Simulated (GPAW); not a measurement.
# 1T-GeSe2 monolayer: simulated STM images

Wanted: filled- and empty-state images of 1T-GeSe2 monolayer, with its work function.

Calculated with GPAW 26.7.0; GPAW, PAW setups; layer in a repeated cell with vacuum, relaxation of atoms and in-plane cell, in the first sound run; inputs show where later runs differ.

## (1) The starting structure

The cell holds 3 atoms: 2 Se and 1 Ge. Cell: a = 3.289 Å, b = 3.289 Å, c = 20.596 Å, α = 90.0°, β = 90.0°, γ = 120.0°. Vacuum lies along c.

## (2) Relaxing the atoms

Forces are removed first; all later runs use this geometry.

run.py reads:

```python
import json
import numpy as np
from ase import Atoms
from ase.filters import FrechetCellFilter
from ase.optimize import BFGS
from gpaw import GPAW, PW

slab = Atoms(
    ['Se', 'Ge', 'Se'],
    positions=[
        [1.64437, 0.94938, 9.00000],
        [0.00000, 0.00000, 10.29797],
        [-0.00000, 1.89875, 11.59594]],
    cell=[[3.28874, 0.0, 0.0], [-1.64437, 2.84813, 0.0], [0.0, 0.0, 20.5959]],
    pbc=[True, True, True])

slab.calc = GPAW(mode=PW(600), xc='PBE', kpts={'size': (12, 12, 1), 'gamma': True},
                 occupations={'name': 'fermi-dirac', 'width': 0.05}, nbands='200%',
                 convergence={'density': 1e-05}, maxiter=200,
                 symmetry={'tolerance': 1e-3}, txt='slab.txt')
result = {}
# The in-plane cell is free; stress needs a cell that repeats along all three vectors
path = []
opt = BFGS(FrechetCellFilter(slab, mask=[1, 1, 0, 0, 0, 1]), maxstep=0.2)
opt.attach(lambda: path.append((slab.get_potential_energy(), slab.positions.tolist(), slab.get_forces().tolist())))
result['relaxed'] = bool(opt.run(fmax=0.02, steps=45))
result['path'] = path
result['cell'] = slab.cell.tolist()
print('in-plane lattice', slab.cell.cellpar().round(4)[[0, 1, 5]])
energy = slab.get_potential_energy()
fermi = slab.calc.get_fermi_level()
v = slab.calc.get_electrostatic_potential().mean((0, 1)) - fermi
n = slab.calc.get_pseudo_density().mean((0, 1))
L = slab.cell[2, 2]
z = np.arange(len(v)) * L / len(v)
low, high = slab.positions[:, 2].min(), slab.positions[:, 2].max()
below, above = np.interp([low - 6.8, high + 6.8], z, v)
slopes = [np.interp(x, z, np.gradient(v, z)) for x in (low - 6.8, high + 6.8)]
eps = np.array([[slab.calc.get_eigenvalues(k, s) for k in range(len(slab.calc.get_ibz_k_points()))]
                for s in range(slab.calc.get_number_of_spins())]) - fermi
top, bottom = eps[eps < 0].max(), eps[eps > 0].min()
dipole = slab.get_dipole_moment()[2]
print(f'energy {energy:.4f} eV, Fermi level {fermi:.4f} eV, dipole {dipole:.5f} e A')
print(f'potential 6.8 A off the faces, from the Fermi level: lower {below:.4f} eV, upper {above:.4f} eV')
print(f'slope of the potential there: lower {slopes[0]:.5f}, upper {slopes[1]:.5f} eV/A')
print(f'nearest levels on the mesh: {top:.4f} and {bottom:.4f} eV')
print('magnetic moment', round(slab.get_magnetic_moment(), 3))
result.update(energy=energy, fermi=fermi, dipole=dipole, below=below, above=above, slopes=slopes, edges=[top, bottom],
              z=z.tolist(), v=v.tolist(), n=n.tolist(), positions=slab.positions.tolist(),
              forces=slab.get_forces(apply_constraint=False).tolist(), moments=slab.get_magnetic_moments().tolist())
json.dump(result, open('result.json', 'w'))
```

Run with:

```sh
$ OMP_NUM_THREADS=1 OPENBLAS_NUM_THREADS=1 python run.py
```

Log:

```text
Step          Energy          fmax
BFGS:    0       -9.572749        5.795111
BFGS:    1      -10.915992        3.208901
BFGS:    2      -11.763892        1.134824
BFGS:    3      -11.877847        0.475432
BFGS:    4      -11.892684        0.217850
BFGS:    5      -11.895739        0.210658
BFGS:    6      -11.900594        0.206824
BFGS:    7      -11.904448        0.128304
BFGS:    8      -11.905941        0.033409
BFGS:    9      -11.906106        0.007814
in-plane lattice [  3.6244   3.6244 120.    ]
energy -11.9017 eV, Fermi level -2.3358 eV, dipole 0.00122 e A
potential 6.8 A off the faces, from the Fermi level: lower 5.6083 eV, upper 5.6070 eV
slope of the potential there: lower 0.00024, upper 0.00042 eV/A
nearest levels on the mesh: -0.0440 and 0.0713 eV
magnetic moment 0.0
```

It took 6.2 min on 1 thread of Arm Neoverse V1, shared host; peak memory 0.36 GiB.

Numbers from this step:

```yaml
dipole_along_the_normal: 0.001216 e·Å
levels_nearest_the_fermi_level_on_the_mesh: -0.04398, 0.07132 eV from the Fermi level
```

Table of electrostatic potential energy of an electron (without an applied field's), less the Fermi level, planar mean by z:

```csv
z (Å),"electrostatic potential energy of an electron (without an applied field's), less the Fermi level, planar mean (eV)"
0.0,5.61
0.5,5.61
1.0,5.61
1.5,5.61
2.0,5.61
2.5,5.61
3.0,5.61
3.5,5.61
4.0,5.61
4.5,5.61
5.0,5.61
5.5,5.61
6.0,5.60
6.5,5.56
7.0,5.37
7.5,4.57
8.0,1.13
8.5,-10.4
9.0,-13.0
9.5,-4.09
10.0,-9.53
10.5,-11.3
11.0,-4.07
11.5,-10.5
12.0,-13.2
12.5,-0.267
13.0,4.23
13.5,5.29
14.0,5.53
14.5,5.59
15.0,5.60
15.5,5.60
16.0,5.61
16.5,5.61
17.0,5.61
17.5,5.61
18.0,5.61
18.5,5.61
19.0,5.61
19.5,5.61
20.0,5.61
20.5,5.61
```

The pseudo valence density, planar mean oscillates, so the rows of the table below give means over windows of 0.86 Å about each position, cut where the curve ends. Its maxima inside the range that stand out by 2 % of the span (Å: e/Å³): 8.41: 0.321, 9.27: 0.392, 11.33: 0.392, 12.19: 0.321. Its minima: 8.75: 0.180, 10.30: 0.0291, 11.84: 0.180.

Table of pseudo valence density, planar mean by z; means over each step:

```csv
z (Å),"pseudo valence density, planar mean (e/Å³)"
4.73,1.9e-5
5.59,2.3e-4
6.45,0.00296
7.31,0.0375
8.17,0.232
9.03,0.303
9.89,0.244
10.75,0.259
11.61,0.298
12.47,0.223
13.33,0.0332
14.19,0.00261
15.05,2.1e-4
15.91,1.7e-5
```

The relaxation lowered the energy of the cell by 2.33 eV (energies extrapolated to zero smearing; the optimiser's log prints free energies). The largest force left on a free atom is 0.0016 eV/Å.

## (3) The slab's potential

The work function is the vacuum plateau of the electrostatic potential less the Fermi level; a dipole layer lets the two faces have plateaus of their own.

This step: GPAW, PAW setups; slab in vacuum (GPAW 26.7.0).

The cell differs from the one that the last finished run ended in (c 20.596 → 21.035 Å).

run.py reads:

```python
import json
import numpy as np
from ase import Atoms
from ase.dft.stm import STM
from gpaw import GPAW, PW

slab = Atoms(
    ['Se', 'Ge', 'Se'],
    positions=[
        [1.81220, 1.04628, 9.00000],
        [-0.00000, -0.00000, 10.51730],
        [0.00000, 2.09255, 12.03460]],
    cell=[[3.62441, -0.0, 0.0], [-1.8122, 3.13883, 0.0], [0.0, 0.0, 21.0346]],
    pbc=[True, True, False])

slab.calc = GPAW(mode=PW(400), xc='PBE', kpts={'size': (12, 12, 1), 'gamma': True},
                 occupations={'name': 'fermi-dirac', 'width': 0.05}, nbands='200%',
                 convergence={'density': 1e-05}, maxiter=200,
                 poissonsolver={'dipolelayer': 'xy'},
                 symmetry={'tolerance': 1e-3}, txt='slab.txt')
result = {}
energy = slab.get_potential_energy()
fermi = slab.calc.get_fermi_level()
v = slab.calc.get_electrostatic_potential().mean((0, 1)) - fermi
n = slab.calc.get_pseudo_density().mean((0, 1))
L = slab.cell[2, 2]
z = np.arange(len(v)) * L / len(v)
low, high = slab.positions[:, 2].min(), slab.positions[:, 2].max()
below, above = np.interp([low - 6.8, high + 6.8], z, v)
slopes = [np.interp(x, z, np.gradient(v, z)) for x in (low - 6.8, high + 6.8)]
eps = np.array([[slab.calc.get_eigenvalues(k, s) for k in range(len(slab.calc.get_ibz_k_points()))]
                for s in range(slab.calc.get_number_of_spins())]) - fermi
top, bottom = eps[eps < 0].max(), eps[eps > 0].min()
dipole = slab.get_dipole_moment()[2]
print(f'energy {energy:.4f} eV, Fermi level {fermi:.4f} eV, dipole {dipole:.5f} e A')
print(f'potential 6.8 A off the faces, from the Fermi level: lower {below:.4f} eV, upper {above:.4f} eV')
print(f'slope of the potential there: lower {slopes[0]:.5f}, upper {slopes[1]:.5f} eV/A')
print(f'nearest levels on the mesh: {top:.4f} and {bottom:.4f} eV')
print('magnetic moment', round(slab.get_magnetic_moment(), 3))
result.update(energy=energy, fermi=fermi, dipole=dipole, below=below, above=above, slopes=slopes, edges=[top, bottom],
              z=z.tolist(), v=v.tolist(), n=n.tolist(), positions=slab.positions.tolist(),
              forces=slab.get_forces(apply_constraint=False).tolist(), moments=slab.get_magnetic_moments().tolist())

# Images need the states of the whole zone, up to time reversal
slab.calc = slab.calc.fixed_density(symmetry={'point_group': False}, txt='states.txt', nbands='290%',
                                    convergence={'bands': 'CBM+1.3'})
stm = STM(slab)
result['stm'] = []
for bias in [-1.0, 1.0]:
    height = high + 3.0
    current = stm.get_averaged_current(bias, height)
    x, y, h = stm.scan(bias, current)
    i, f = divmod(height / L * stm.ldos.shape[2], 1)
    I = abs((1 - f) * stm.ldos[:, :, int(i)] + f * stm.ldos[:, :, int(i) + 1])
    print(f'bias {bias} V: mean current at 3.0 A {current:.4e}, corrugation {np.ptp(h):.4f} A')
    result['stm'].append(dict(bias=bias, current=current, h=(h - high).tolist(), I=I.tolist()))
json.dump(result, open('result.json', 'w'))
```

Log:

```text
energy -11.8794 eV, Fermi level -2.4046 eV, dipole 0.00081 e A
potential 6.8 A off the faces, from the Fermi level: lower 5.6085 eV, upper 5.6085 eV
slope of the potential there: lower -0.00011, upper 0.00011 eV/A
nearest levels on the mesh: -0.0442 and 0.0718 eV
magnetic moment 0.0
bias -1.0 V: mean current at 3.0 A 3.2235e-05, corrugation 0.6145 A
bias 1.0 V: mean current at 3.0 A 1.0722e-05, corrugation 0.4005 A
```

Elapsed: 2 min, on 1 thread; peak memory 0.42 GiB.

This step gave:

```yaml
dipole_along_the_normal: 8.08e-4 e·Å
levels_nearest_the_fermi_level_on_the_mesh: -0.04422, 0.07178 eV from the Fermi level
upper_work_function: 5.608 eV
lower_work_function: 5.608 eV
corrugation_minus_1: 0.6145 Å
corrugation_1: 0.4005 Å
```

Table of electrostatic potential energy of an electron (without an applied field's), less the Fermi level, planar mean by z:

```
z (Å)  electrostatic potential energy of an electron (without an applied field's), less the Fermi level, planar mean (eV)
    0                                                                                                                5.61
    1                                                                                                                5.61
    2                                                                                                                5.61
    3                                                                                                                5.61
    4                                                                                                                5.61
    5                                                                                                                5.61
    6                                                                                                                5.60
    7                                                                                                                5.48
    8                                                                                                                3.22
    9                                                                                                               -16.0
   10                                                                                                               -5.65
   11                                                                                                               -6.18
   12                                                                                                               -16.0
   13                                                                                                                2.98
   14                                                                                                                5.47
   15                                                                                                                5.60
   16                                                                                                                5.61
   17                                                                                                                5.61
   18                                                                                                                5.61
   19                                                                                                                5.61
   20                                                                                                                5.61
```

The pseudo valence density, planar mean oscillates, so the rows of the table below give means over windows of 0.86 Å about each position, cut where the curve ends. Its maxima inside the range that stand out by 2 % of the span (Å: e/Å³): 8.59: 0.321, 9.44: 0.393, 11.59: 0.393, 12.45: 0.321. Its minima: 9.01: 0.182, 10.52: 0.0292, 12.02: 0.182.

The pseudo valence density, planar mean by z; means over each step:

| z (Å) | pseudo valence density, planar mean (e/Å³) |
| --- | --- |
| 4.73 | 1.0e-5 |
| 5.59 | 1.2e-4 |
| 6.45 | 0.00156 |
| 7.31 | 0.0201 |
| 8.17 | 0.177 |
| 9.03 | 0.280 |
| 9.89 | 0.318 |
| 10.75 | 0.191 |
| 11.61 | 0.332 |
| 12.47 | 0.249 |
| 13.33 | 0.0618 |
| 14.19 | 0.00506 |
| 15.05 | 4.0e-4 |
| 15.91 | 3.2e-5 |

Tip height over the top atom over a1 and a2. Sample bias -1 V, constant current at the mean current 3.0 Å over the top atom.

Values in Å, 12 rows by 16 columns, each cell a mean:
```
2.80 2.85 2.92 2.98 3.04 3.09 3.12 3.13 3.13 3.11 3.08 3.02 2.96 2.90 2.83 2.79
2.86 2.93 3.00 3.07 3.13 3.16 3.18 3.18 3.17 3.15 3.10 3.04 2.96 2.90 2.84 2.82
2.94 3.02 3.10 3.15 3.19 3.21 3.22 3.21 3.19 3.15 3.10 3.02 2.94 2.88 2.85 2.87
2.99 3.08 3.15 3.19 3.22 3.24 3.24 3.21 3.18 3.13 3.06 2.98 2.90 2.85 2.85 2.91
3.04 3.12 3.17 3.20 3.22 3.23 3.21 3.18 3.14 3.07 2.98 2.90 2.83 2.81 2.87 2.95
3.06 3.13 3.17 3.19 3.20 3.19 3.17 3.14 3.07 2.98 2.89 2.80 2.76 2.79 2.88 2.96
3.05 3.10 3.14 3.15 3.15 3.13 3.09 3.03 2.94 2.85 2.75 2.70 2.71 2.78 2.88 2.96
3.01 3.06 3.08 3.09 3.07 3.03 2.99 2.92 2.83 2.74 2.67 2.65 2.70 2.78 2.87 2.95
2.95 2.97 2.98 2.97 2.95 2.92 2.87 2.80 2.74 2.70 2.68 2.70 2.74 2.79 2.86 2.91
2.89 2.90 2.90 2.89 2.87 2.85 2.83 2.80 2.78 2.78 2.78 2.78 2.80 2.82 2.85 2.87
2.81 2.81 2.82 2.84 2.86 2.88 2.90 2.91 2.92 2.92 2.92 2.90 2.88 2.86 2.84 2.82
2.77 2.79 2.83 2.88 2.92 2.96 2.99 3.02 3.03 3.02 3.00 2.97 2.93 2.89 2.84 2.79
```
Columns: a1 from 0 to 0.944; rows upwards: a2 from 0 to 0.944.

Local density of states summed over the bias window over a1 and a2. Sample bias -1 V, constant height 3.0 Å over the top atom.

Values in units of 1e-5 arbitrary, 12 rows by 16 columns, each cell a mean:
```
1.9 2.2 2.5 3.0 3.6 4.1 4.4 4.6 4.6 4.3 3.9 3.4 2.9 2.4 2.1 1.9
2.2 2.6 3.2 3.9 4.6 5.1 5.5 5.6 5.3 4.9 4.2 3.5 2.9 2.4 2.1 2.0
2.7 3.4 4.2 5.0 5.8 6.3 6.4 6.3 5.8 5.0 4.2 3.4 2.7 2.3 2.1 2.2
3.1 4.0 4.9 5.7 6.4 6.7 6.7 6.3 5.6 4.7 3.8 3.0 2.4 2.1 2.1 2.5
3.6 4.5 5.3 6.0 6.5 6.5 6.3 5.7 4.7 3.8 3.0 2.4 2.0 2.0 2.2 2.7
3.7 4.5 5.3 5.8 6.0 5.9 5.4 4.7 3.8 3.0 2.4 1.9 1.8 1.9 2.3 2.9
3.6 4.2 4.7 4.9 4.9 4.6 4.1 3.4 2.7 2.1 1.7 1.5 1.5 1.8 2.3 2.9
3.3 3.7 4.0 4.0 3.9 3.5 3.1 2.6 2.0 1.7 1.4 1.4 1.5 1.8 2.2 2.7
2.8 3.0 3.0 3.0 2.8 2.5 2.2 1.9 1.7 1.5 1.5 1.5 1.7 1.9 2.2 2.5
2.3 2.4 2.4 2.3 2.3 2.1 2.0 1.9 1.8 1.8 1.8 1.8 1.9 2.0 2.1 2.2
2.0 2.0 2.0 2.1 2.2 2.3 2.4 2.5 2.6 2.6 2.5 2.4 2.3 2.2 2.1 2.0
1.9 1.9 2.1 2.3 2.6 2.9 3.1 3.3 3.4 3.4 3.2 2.9 2.6 2.3 2.1 1.9
```
Columns: a1 from 0 to 0.944; rows upwards: a2 from 0 to 0.944.

Tip height over the top atom over a1 and a2. Sample bias 1 V, constant current at the mean current 3.0 Å over the top atom.

Ten even steps from '_' (2.73 Å) to '@' (3.13 Å):
```
____::--++**####%%%%####**++--::____
..::--==++**##########**++==--::..__
----==++****########****++==----::::
==++++****##########****++++========
++******############******++++++++++
**######################************
####################################
%%%%##############%%%%%%%%%%%%%%%%%%
%%%%############%%%%%%@@@@@@@@@@@@%%
%%####******####%%%%@@@@@@@@@@@@@@%%
####********####%%@@@@@@@@@@@@@@@@%%
****++++++****##%%@@@@@@@@@@@@@@%%##
++++====++++**##%%@@@@@@@@@@@@%%##**
==------==++**##%%@@@@@@@@@@%%##**++
--::::--==++**##%%@@@@@@@@%%##**++==
..__..::==++**##%%@@@@@@%%##**++==::
______::==++**##%%%%%%%%##**++==::__
____..--==++**##%%%%%%##**++==--..__
```
Columns: a1 from 0 to 0.944; rows upwards: a2 from 0 to 0.944.

Local density of states summed over the bias window over a1 and a2. Sample bias 1 V, constant height 3.0 Å over the top atom.

Ten even steps from '0' (0.49 × 1e-5 arbitrary) to '9' (1.49 × 1e-5 arbitrary):
```
001235677776532100
012345677765432100
123456677665432111
334556666655433222
455666666665544444
566666666666555555
777766667777666666
777766677777777777
777666677788888888
776656677889999988
765555677899999987
554445567899999876
433334567899998765
322234567899987654
111124567899876542
000124567888765421
000124567887654210
000134577777543100
```
Columns: a1 from 0 to 0.944; rows upwards: a2 from 0 to 0.944.

The potential is flat to 1.1e-4 eV/Å where it is read, so the vacuum is wide enough.

## (4) What came out

| Item | Value |
| --- | --- |
| work function, both faces | 5.61 eV |
| dipole along the normal | 8.1e-4 e Å, near the numerical noise |
| corrugation at -1 V | 0.614 Å |
| corrugation at 1 V | 0.400 Å |

**Reading.** The corrugation at constant current is largest at -1 V, where the tip height varies by 0.61 Å over the cell. Negative sample bias images filled states, positive bias empty ones. The images are of Tersoff-Hamann type: an s-wave tip, no tip-sample forces, heights closer than in a microscope. The starting lattice was a guess from atomic radii; the relaxation moved it by 10 %. The small printed dipole stands for a step of -13 meV from the lower to the upper face, and the probes find 3.3e-10 meV; values this small are near the numerical noise of both. The layer's cell and atoms come from the relaxation; spin-orbit coupling and temperature are left out.

[Logs are printed without paths, hosts, clocks, repeated set-up lines and the standing remarks that a program may print on its own settings, such as how far it seeks lower states.]

[Hosts, paths, dates, database ids (printed as entryN), source tags and the programs' standing remarks are cut or masked in the printed files.]
